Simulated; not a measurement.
# A hypothetical structure for CuPb2SO2

This structure for CuPb2SO2 is made up. Its elements were placed in a known structure type with a cell scaled to their sizes. What cell does the guess relax to, and how far off was it?

Main program and level: unnamed code; DFT, PBE, plane-wave PAW, files of the set soft_1, scalar-relativistic, ferromagnetic start, cell and ions relaxed at zero pressure; PAW set soft_1, in the first sound run; inputs show where later runs differ.

### 1. The structure

The structure is tetragonal, space group P4/mmm (No. 123). The conventional cell has a = 4.004 Å, b = 4.004 Å, c = 7.714 Å, α = 90.00°, β = 90.00°, γ = 90.00°. Nearest to Pb lie 4 O at 2.61 Å. Cu has 4 O at 2.00 Å nearest. S has 8 Pb at 3.58 Å nearest. Nearest to O lie 2 Cu at 2.00 Å and 4 Pb at 2.61 Å. Farther neighbours and most contacts between anions are not listed.

### 2. Relaxation of the guess

The guessed cell has no reason to be at equilibrium. It is relaxed with the atoms, within the space group of the guess.

File input.yaml:

```yaml
crystal:
  lattice:
    - [4.004, 0.0, 0.0]
    - [0.0, 4.004, 0.0]
    - [0.0, 0.0, 7.714]
  atoms:
    - { symbol: Pb, position: [0.5, 0.5, 0.2831] }
    - { symbol: Pb, position: [0.5, 0.5, 0.7169] }
    - { symbol: Cu, position: [0.0, 0.0, 0.5], spin: 0.6 }
    - { symbol: S, position: [0.0, 0.0, 0.0] }
    - { symbol: O, position: [0.5, 0.0, 0.5] }
    - { symbol: O, position: [0.0, 0.5, 0.5] }
magnetization:
  spin_polarized: true
kpoints:
  mp_grid: { grid: [7, 7, 4] }
scf:
  occupations: { method: fermi_dirac, width: 0.05 }
hamiltonian:
  xc: pbe
  pseudopotentials: { kind: paw, paw: { folder: soft_1 } }
relax:
  f_tol: 0.015
  max_steps: 70
  cell: {}
output:
  forces: true
  stress: true
```

Started as:

```
$ dft run input.yaml --threads 4 --pin off --max-ram 10240MiB --backend cpu --events-out ev --progress --plain --runs-dir out
```

Numbers of over 12 decimals in the logs are rounded to 6 here.

What it wrote:

```text
Engine: dft, aarch64-unknown-linux-gnu
Pseudopotentials: kind: paw
Pseudopotential: Pb, paw, valence charge 14, recommended cutoff 420 eV (normal), soft_1/Pb.paw
Pseudopotential: Cu, paw, valence charge 19, recommended cutoff 420 eV (normal), soft_1/Cu.paw
Pseudopotential: S, paw, valence charge 6, recommended cutoff 420 eV (normal), soft_1/S.paw
Pseudopotential: O, paw, valence charge 6, recommended cutoff 420 eV (normal), soft_1/O.paw
Functional definition: PBE
  parameter kappa = 0.804
  parameter beta = 0.066725
  exchange = pbe_x(kappa = kappa, mu = beta*pi^2/3)
  correlation = pbe_c(beta = beta)
Crystal: 6 atoms, lattice volume = 123.671 Å³
Basis set: ecut = 420 eV, 2417 PW (Γ), exchange–correlation on 54×54×108 points (8 copies of the dense FFT grid, shifted against one another)
Bands: 40, of which v1, the nominal top of the filled ones, is band 33 counted from 1 (32 counted from 0)
Symmetry: 16 space group operations
Space group: P4/mmm (ITA 123), of the structure as read, at distance tolerance 5.0e-5 Å
Magnetic group: BNS 123.339 (UNI 999), of the structure as read, at distance tolerance 5.0e-5 Å
k-points: 30 of 196
Non-local potential: Pb, projectors of the file, l = 0: 2, l = 1: 2, l = 2: 2, l = 3: 1
Non-local potential: Cu, projectors of the file, l = 0: 3, l = 1: 2, l = 2: 3, l = 3: 1
Non-local potential: S, projectors of the file, l = 0: 2, l = 1: 2, l = 2: 1
Non-local potential: O, projectors of the file, l = 0: 2, l = 1: 2, l = 2: 1
PAW form: soft (Blöchl's): semilocal exchange-correlation on the pseudo side does not see the compensation charge
PAW one-centre angular grid: Pb, 590 points (default); XC on 64 Gauss nodes
PAW one-centre angular grid: Cu, 590 points (default); XC on 64 Gauss nodes
PAW one-centre angular grid: S, 110 points (default); XC on 64 Gauss nodes
PAW one-centre angular grid: O, 110 points (default); XC on 64 Gauss nodes
Initial density: superposition of atomic densities (chi_scale 0.1, normalization cell, long waves kept (reshape's long-wave potential 0.12 eV rms))
Starting moments: Σ|m| = 0.6 μB on 1 of 6 sites
Initial wavefunctions: pseudopotential atomic-orbital guess
Functional: x = pbe(κ = 0.804, μ = 0.219515), c = pbe(β = 0.066725)
SCF iter   1: F=—  HF=-32481.045015 eV  |F-HF|=—  |Δ(HF+E_count)|=         —  Δρ=8.12e-2 (↑3.17e-2 ↓8.12e-2)  dr2=1.43e1  dr2_m=8.10e-1  M=0.027 μB ∫|m|=0.046 μB  β_m=0.30  ethr=3.10e-3  ⟨swp⟩=9.0  Hψ=10147  notcnv=0  defer=2
preconditioner: auto → Kerker (q_TF=auto, 2.451 Å⁻¹)  [metal: Δε(μ)=0.003 eV  Ē_g=13.334 eV  σ=0.050 eV  W_gap=0.02  n_scr=38 (ndim 8)  ℏωp=25.2 eV  f_vac=0.000  D(μ)=6.07/eV (n_scr^D=54)]
spin=Collinear: Kerker preconditioning applied to the charge; magnetization (m = ρ↑ − ρ↓) channel mixes plain (no charge-response kernel on spin).
SCF iter   2: F=—  HF=-32478.773290 eV  |F-HF|=—  |Δ(HF+E_count)|=    2.27e0  Δρ=2.38e-2 (↑2.38e-2 ↓2.37e-2)  dr2=4.53e0  dr2_m=2.17e-1  M=0.172 μB ∫|m|=0.181 μB  β_m=0.30  ethr=3.10e-3  ⟨swp⟩=2.4  Hψ=5205  notcnv=0  defer=106
SCF iter   3: F=—  HF=-32478.281220 eV  |F-HF|=—  |Δ(HF+E_count)|=   4.92e-1  Δρ=2.48e-2 (↑1.43e-2 ↓2.48e-2)  dr2=2.21e0  dr2_m=2.38e-1  M=0.014 μB ∫|m|=0.060 μB  β_m=0.30  ethr=3.10e-3  ⟨swp⟩=2.1  Hψ=3706  notcnv=0  defer=108
SCF iter   4: F=—  HF=-32477.934336 eV  |F-HF|=—  |Δ(HF+E_count)|=   3.47e-1  Δρ=2.43e-2 (↑2.43e-2 ↓1.19e-2)  dr2=9.81e-1  dr2_m=5.61e-2  M=0.114 μB ∫|m|=0.127 μB  β_m=0.30  ethr=3.10e-3  ⟨swp⟩=3.0  Hψ=3812  notcnv=0  defer=113
SCF iter   5: F=—  HF=-32478.029692 eV  |F-HF|=—  |Δ(HF+E_count)|=   9.54e-2  Δρ=1.86e-2 (↑4.64e-3 ↓1.86e-2)  dr2=4.54e-1  dr2_m=7.19e-2  M=0.032 μB ∫|m|=0.053 μB  β_m=0.30  ethr=1.51e-3  ⟨swp⟩=2.2  Hψ=5118  notcnv=0  defer=109
SCF iter   6: F=—  HF=-32477.917557 eV  |F-HF|=—  |Δ(HF+E_count)|=   1.12e-1  Δρ=7.27e-3 (↑5.61e-3 ↓7.27e-3)  dr2=3.63e-2  dr2_m=3.95e-2  M=0.025 μB ∫|m|=0.045 μB  β_m=0.30  ethr=6.99e-4  ⟨swp⟩=2.1  Hψ=3446  notcnv=0  defer=107
SCF iter   7: F=—  HF=-32477.891258 eV  |F-HF|=—  |Δ(HF+E_count)|=   2.63e-2  Δρ=4.26e-3 (↑4.26e-3 ↓3.80e-3)  dr2=3.18e-2  dr2_m=1.59e-2  M=0.044 μB ∫|m|=0.056 μB  β_m=0.30  ethr=5.58e-5  ⟨swp⟩=2.1  Hψ=4967  notcnv=0  defer=104
SCF iter   8: F=—  HF=-32477.907125 eV  |F-HF|=—  |Δ(HF+E_count)|=   1.59e-2  Δρ=5.10e-3 (↑2.67e-3 ↓5.10e-3)  dr2=1.30e-2  dr2_m=1.53e-2  M=0.015 μB ∫|m|=0.031 μB  β_m=0.30  ethr=4.89e-5  ⟨swp⟩=2.0  Hψ=3165  notcnv=0  defer=104
SCF iter   9: F=—  HF=-32477.912503 eV  |F-HF|=—  |Δ(HF+E_count)|=   5.38e-3  Δρ=4.84e-3 (↑1.02e-3 ↓4.84e-3)  dr2=1.56e-2  dr2_m=9.17e-3  M=0.011 μB ∫|m|=0.025 μB  β_m=0.30  ethr=2.00e-5  ⟨swp⟩=2.0  Hψ=3420  notcnv=0  defer=104
Mixer restart at iter 9: flushing history
spin-set hold released at iteration 9 (site moments contracting): the magnetisation degrees of freedom join the quasi-Newton model from the next iteration; the mixer history was flushed
SCF iter  10: F=—  HF=-32477.910730 eV  |F-HF|=—  |Δ(HF+E_count)|=   1.77e-3  Δρ=2.89e-3 (↑1.30e-3 ↓2.89e-3)  dr2=3.41e-3  dr2_m=4.82e-3  M=0.013 μB ∫|m|=0.022 μB  β_m=0.57  ethr=2.00e-5  ⟨swp⟩=1.0  Hψ=2419  notcnv=0  defer=104
SCF iter  11: F=—  HF=-32477.910806 eV  |F-HF|=—  |Δ(HF+E_count)|=   7.69e-5  Δρ=2.11e-3 (↑7.55e-4 ↓2.11e-3)  dr2=7.48e-3  dr2_m=5.45e-4  M=0.007 μB ∫|m|=0.012 μB  β_m=0.45  ethr=5.24e-6  ⟨swp⟩=2.0  Hψ=4298  notcnv=0  defer=104
SCF iter  12: F=—  HF=-32477.909509 eV  |F-HF|=—  |Δ(HF+E_count)|=   1.30e-3  Δρ=9.61e-4 (↑9.61e-4 ↓2.01e-4)  dr2=1.18e-3  dr2_m=2.02e-4  M=0.008 μB ∫|m|=0.012 μB  β_m=0.73  ethr=5.24e-6  ⟨swp⟩=2.0  Hψ=4287  notcnv=0  defer=104
SCF iter  13: F=—  HF=-32477.909769 eV  |F-HF|=—  |Δ(HF+E_count)|=   2.59e-4  Δρ=3.35e-4 (↑3.21e-4 ↓3.35e-4)  dr2=4.02e-4  dr2_m=8.56e-7  M=0.004 μB ∫|m|=0.005 μB  β_m=0.63  ethr=1.81e-6  ⟨swp⟩=2.0  Hψ=3172  notcnv=0  defer=104
SCF iter  14: F=—  HF=-32477.909718 eV  |F-HF|=—  |Δ(HF+E_count)|=   5.04e-5  Δρ=1.49e-4 (↑1.49e-4 ↓9.39e-5)  dr2=5.41e-5  dr2_m=1.12e-6  M=0.004 μB ∫|m|=0.005 μB  β_m=0.66  ethr=6.19e-7  ⟨swp⟩=2.0  Hψ=3357  notcnv=0  defer=104
SCF iter  15: F=—  HF=-32477.909463 eV  |F-HF|=—  |Δ(HF+E_count)|=   2.55e-4  Δρ=3.63e-5 (↑3.63e-5 ↓3.25e-5)  dr2=2.44e-5  dr2_m=1.45e-7  M=0.004 μB ∫|m|=0.005 μB  β_m=0.82  ethr=8.33e-8  ⟨swp⟩=2.0  Hψ=3063  notcnv=0  defer=104
SCF iter  16: F=—  HF=-32477.909465 eV  |F-HF|=—  |Δ(HF+E_count)|=   2.35e-6  Δρ=4.34e-5 (↑3.89e-5 ↓4.34e-5)  dr2=1.40e-5  dr2_m=6.88e-8  M=0.003 μB ∫|m|=0.004 μB  β_m=0.76  ethr=3.76e-8  ⟨swp⟩=1.3  Hψ=2342  notcnv=0  defer=104
[...]
SCF 3 converged in 16 iterations: F = -32478.584454 eV  dr2 = 6.15e-10
relax step   3: F+E_penalty+E_count = -32478.58445447 eV  Δ(F+E_penalty+E_count) = -2.500e-1 eV  max|allowed force component| = 1.170e-3 eV/Å  Δτ_max = 0.0904 Å  P = -1.007 GPa  Ω = 108.290 Å³  energy of the carried Pulay correction = +1.528e-2 eV  (16 SCF iters, dr2 threshold 6.00e-7 eV, accepted)
[...]
relax step   4: F+E_penalty+E_count = -32478.60719081 eV  Δ(F+E_penalty+E_count) = -2.274e-2 eV  max|allowed force component| = 2.153e-1 eV/Å  Δτ_max = 0.0366 Å  P = +0.301 GPa  Ω = 105.011 Å³  energy of the carried Pulay correction = +1.880e-2 eV  (9 SCF iters, dr2 threshold 6.00e-7 eV, accepted)
[...]
relax step   5: F+E_penalty+E_count = -32478.61306543 eV  Δ(F+E_penalty+E_count) = -5.875e-3 eV  max|allowed force component| = 2.023e-2 eV/Å  Δτ_max = 0.0276 Å  P = -0.016 GPa  Ω = 106.082 Å³  energy of the carried Pulay correction = +1.764e-2 eV  (9 SCF iters, dr2 threshold 6.00e-7 eV, accepted)
[...]
relax step   6: F+E_penalty+E_count = -32478.61321769 eV  Δ(F+E_penalty+E_count) = -1.523e-4 eV  max|allowed force component| = 1.110e-3 eV/Å  Δτ_max = 0.0025 Å  P = -0.008 GPa  Ω = 106.003 Å³  energy of the carried Pulay correction = +1.773e-2 eV  (8 SCF iters, dr2 threshold 2.56e-8 eV, accepted)
[...]
relax step   7: F+E_penalty+E_count = -32478.60495279 eV  Δ(F+E_penalty+E_count) = +8.265e-3 eV  max|allowed force component| = 1.377e-3 eV/Å  Δτ_max = 0.0000 Å  P = -0.126 GPa  Ω = 106.003 Å³  stress off target by 1.57e-1 GPa  SCF on the basis re-selected at this cell (its energy is not comparable with the rows above)  (9 SCF iters)
[...]
relax step   8: F+E_penalty+E_count = -32478.60524455 eV  Δ(F+E_penalty+E_count) = -2.918e-4 eV  max|allowed force component| = 1.899e-3 eV/Å  Δτ_max = 0.0006 Å  P = +0.010 GPa  Ω = 105.809 Å³  energy of the carried Pulay correction = +2.102e-4 eV  (7 SCF iters, dr2 threshold 6.14e-8 eV, accepted)
iter 1 solved again at ethr=4.34e-8 eV; its pass at ethr=3.10e-3 eV (dr2=2.82e-5 eV) is discarded
SCF iter   1: F=—  HF=-32478.605049 eV  |F-HF|=—  |Δ(HF+E_count)|=         —  Δρ=3.95e-6 (↑3.95e-6 ↓3.95e-6)  dr2=1.17e-8  dr2_m=4.09e-11  M=0.000 μB ∫|m|=0.000 μB  β_m=0.30  ethr=4.34e-8  ⟨swp⟩=4.4  Hψ=18256  notcnv=0
preconditioner: auto → Kerker (q_TF=auto, 2.515 Å⁻¹)  [metal: Δε(μ)=0.090 eV  Ē_g=13.337 eV  σ=0.050 eV  W_gap=0.41  n_scr=36 (ndim 8)  ℏωp=27.3 eV  f_vac=0.000  D(μ)=2.68/eV (n_scr^D=16)]
spin=Collinear: Kerker preconditioning applied to the charge; magnetization (m = ρ↑ − ρ↓) channel mixes plain (no charge-response kernel on spin).
SCF iter   2: F=—  HF=-32478.605054 eV  |F-HF|=—  |Δ(HF+E_count)|=   5.09e-6  Δρ=3.62e-6 (↑3.62e-6 ↓3.39e-6)  dr2=2.27e-8  dr2_m=2.94e-11  M=0.000 μB ∫|m|=0.000 μB  β_m=0.42  ethr=1.81e-11  ⟨swp⟩=3.2  Hψ=5041  notcnv=0
SCF iter   3: F=—  HF=-32478.605054 eV  |F-HF|=—  |Δ(HF+E_count)|=   5.38e-9  Δρ=1.84e-6 (↑1.77e-6 ↓1.84e-6)  dr2=3.40e-9  dr2_m=2.14e-11  M=0.000 μB ∫|m|=0.000 μB  β_m=0.53  ethr=1.81e-11  ⟨swp⟩=2.0  Hψ=3001  notcnv=0
SCF iter   4: F=—  HF=-32478.605054 eV  |F-HF|=—  |Δ(HF+E_count)|=   3.34e-9  Δρ=5.43e-7 (↑5.43e-7 ↓5.05e-7)  dr2=7.17e-10  dr2_m=1.15e-11  M=0.000 μB ∫|m|=0.000 μB  β_m=0.51  ethr=5.23e-12  ⟨swp⟩=2.0  Hψ=4268  notcnv=0
SCF iter   5: F=—  HF=-32478.605054 eV  |F-HF|=—  |Δ(HF+E_count)|=  1.60e-10  Δρ=4.19e-7 (↑2.80e-7 ↓4.19e-7)  dr2=3.55e-10  dr2_m=9.66e-12  M=0.000 μB ∫|m|=0.000 μB  β_m=0.75  ethr=1.10e-12  ⟨swp⟩=2.1  Hψ=3090  notcnv=0
SCF iter   6: F=—  HF=-32478.605054 eV  |F-HF|=—  |Δ(HF+E_count)|=  9.46e-11  Δρ=1.75e-7 (↑7.46e-8 ↓1.75e-7)  dr2=6.33e-11  dr2_m=6.26e-12  M=0.000 μB ∫|m|=0.000 μB  β_m=0.69  ethr=1.00e-12  ⟨swp⟩=2.0  Hψ=2540  notcnv=0
SCF iter   7: F=-32478.605054 eV  HF=-32478.605054 eV  |F-HF|=1.46e-11  |Δ(HF+E_count)|=    0.00e0  Δρ=1.38e-7 (↑1.38e-7 ↓4.79e-8)  dr2=1.70e-11  dr2_m=5.00e-12  M=0.000 μB ∫|m|=0.000 μB  ethr=1.00e-12  ⟨swp⟩=4.0  Hψ=7439  notcnv=0
the starting moments were not kept: the SCF closed with an absolute magnetisation of 1.6e-5 μB, where they sum to 0.6 μB in size (1 site). That is at most 0.1 of that sum.
SCF 9 converged in 7 iterations: F = -32478.605054 eV  dr2 = 1.70e-11
relax step   9: F+E_penalty+E_count = -32478.60505422 eV  Δ(F+E_penalty+E_count) = +1.903e-4 eV  max|allowed force component| = 1.883e-3 eV/Å  Δτ_max = 0.0000 Å  P = +0.007 GPa  Ω = 105.809 Å³  stress off target by 7.89e-3 GPa  SCF on the basis re-selected at this cell (its energy is not comparable with the rows above)  (7 SCF iters)
basis re-selected at this cell: Δ(F+E_penalty+E_count) = +1.903e-4 eV, ΔP = -0.002 GPa vs the last step (what re-selecting the basis moved, of the pressure what is left beyond the Pulay correction that the steps carried, after the strain that the cell walked since its last selection, with what the two solves' SCF thresholds leave and, on support functions, any second-order correction that the steps lacked; it is no m [...]
SCF converged after 7 iterations
Magnetization: 0.0000 μB (32.5000 up, 32.5000 down)
Absolute magnetization: 0.0000 μB (∫|ρ↑−ρ↓|, with the PAW one-centre terms)
Spin contamination: 0.0000 ħ² per cell (⟨S²⟩ above its minimum at these occupations)
Per-site moments (μB) at R_I (Å): [(4.905265818167962e-8, 1.085596), (4.9052658122934384e-8, 1.085596), (8.897163366075768e-6, 0.811047), (1.6871020333858e-6, 1.338369), (2.0453569925560485e-6, 0.811047), (2.045356992408036e-6, 0.811047)]
Free energy (F): -32478.605054 eV
Harris-Foulkes:  -32478.605054 eV  (|F-HF|=1.46e-11)
Internal energy: -32478.582707 eV  (E = F + TS)
E sigma→0 (E₀):  -32478.593881 eV
Entropy (-TS):   -0.022347 eV (-3.724 meV/atom)
Fermi energy:    9.598987 eV
--- Per-component energies (eV) ---
  E_band       = -534.999637
  E_kinetic    = 1278.898356
  E_local      = -10027.419475  (includes V_loc(G=0)·N_el)
  E_nonlocal   = 1640.603041
  E_hartree    = 4281.299827
  E_xc         = -712.685721
  E_vxc        = -629.791525  (∫ρ·V_xc dr)
  E_paw        = -23525.494379  (= ΣΔE_a)
  E_vpaw       = -1359.892654  (= ΣTr[D̂ρ^β])
  E_aug_tail   = 0.002621  (compensation charges beyond the density's cutoff)
  E_ewald      = -5413.786979
  E_smearing   = -0.022347  (= −TS)
  E_closure    = -0.000000  (closes the sum)
  Σ components = -32478.605054   (vs F -32478.605054, Δ=0.00e0)
--- Forces (eV/Å), atoms counted from 1 ---
  atom   1  Pb     0.00000000     0.00000000    -0.00188307
  atom   2  Pb     0.00000000     0.00000000     0.00188307
  atom   3  Cu    -0.00000000     0.00000000     0.00000000
  atom   4  S      0.00000000     0.00000000     0.00000000
  atom   5  O      0.00000000     0.00000000     0.00000000
  atom   6  O      0.00000000     0.00000000     0.00000000
  max |Σ_I F_I| component: 2.17e-19 eV/Å
--- Stress (GPa, compression-positive) ---
        0.007887       0.000000       0.000000
        0.000000       0.007887       0.000000
        0.000000       0.000000       0.006171
  P = ⅓ Tr σ = 0.0073 GPa (0.073 kbar)
--- Relaxed structure (7 steps of the walk, 7 accepted, 2 SCFs on fresh bases) ---
  F+E_penalty+E_count = -32478.60505422 eV   max|allowed force component| = 1.883e-3 eV/Å   (the final SCF, on the basis selected at the relaxed cell)
  cell:  # Å, volume = 105.8088 Å³
    - [3.932349, 0, 0.0]
    - [0, 3.932349, 0.0]
    - [0.0, 0.0, 6.842546]
  atoms:
    - { symbol: Pb, position: [0.5, 0.5, 0.244341] }
    - { symbol: Pb, position: [0.5, 0.5, 0.755659] }
    - { symbol: Cu, position: [0, 0, 0.5] }
    - { symbol: S, position: [0, 0, 0.0] }
    - { symbol: O, position: [0.5, 0, 0.5] }
    - { symbol: O, position: [0, 0.5, 0.5] }
```

Wall time 71 s (4 threads of Arm Neoverse V2, shared host); peak memory 0.58 GiB.

Relaxation path:

```csv
step,energy less that of the first step (eV),largest force component (eV/Å),pressure (GPa),volume (Å³)
1,0.0000,1.0520,-3.44,123.67
2,-0.4249,0.1285,-4.79,117.56
3,-0.6750,0.0012,-1.01,108.29
4,-0.6977,0.2153,0.30,105.01
5,-0.7036,0.0202,-0.02,106.08
6,-0.7038,0.0011,-0.01,106.00
7*,-0.6955,0.0014,-0.13,106.00
8,-0.6958,0.0019,0.01,105.81
9*,-0.6956,0.0019,0.01,105.81
```

Relaxation steps marked * repeat the geometry before them on a plane-wave basis chosen anew for their cell, so energy and pressure can jump there.

Forces are held to the 16 operations that the run works with; a distortion that breaks them can't arise in this run.

```csv
"conventional cell, symmetrised",before,after,change
a (Å),4.004,3.932,-1.8 %
b (Å),4.004,3.932,-1.8 %
c (Å),7.714,6.843,-11.3 %
volume (Å³/atom),20.61,17.63,-14.4 %
```

The atoms that moved most (Å, as changes of fractional coordinates times the final cell):

```csv
atom,dx,dy,dz,length
Pb2,0.000,0.000,0.265,0.265
Pb1,0.000,0.000,-0.265,0.265
```

The relaxed structure:

```xyz
6
Lattice="3.9323 0.0000 0.0000 0.0000 3.9323 0.0000 0.0000 0.0000 6.8425" Properties=species:S:1:pos:R:3 pbc="T T T"
Pb    1.9662    1.9662    1.6719
Pb    1.9662    1.9662    5.1706
Cu    0.0000    0.0000    3.4213
S     0.0000    0.0000    0.0000
O     1.9662    0.0000    3.4213
O     0.0000    1.9662    3.4213
```

This step gave:

* free energy: -32478.6051 eV
* energy at zero smearing: -32478.5939 eV
* smearing term TS: 0.02235 eV
* Fermi energy: 9.599 eV
* electrons: 65
* symmetry operations: 16
* pressure: 0.007315 GPa

Shortest distances by pair of elements, guess and relaxed (not always the same contact):

```csv
pair,guess (Å),relaxed (Å)
Cu–O,2.002,1.966
O–Pb,2.609,2.632
O–O,2.831,2.781
Pb–S,3.576,3.245
Cu–Pb,3.289,3.285
```

The relaxation ends with a largest force component of 0.0019 eV/Å and a pressure of 0.01 GPa. The starting moments have collapsed: the run ends non-magnetic.

(Part 1 of 2 ends here.)

[Logs are printed without paths, hosts, clocks, repeated set-up lines and the standing remarks that a program may print on its own settings, such as how far it seeks lower states.]

[Hosts, paths, dates, database ids (printed as entryN), source tags and the programs' standing remarks are cut or masked in the printed files.]
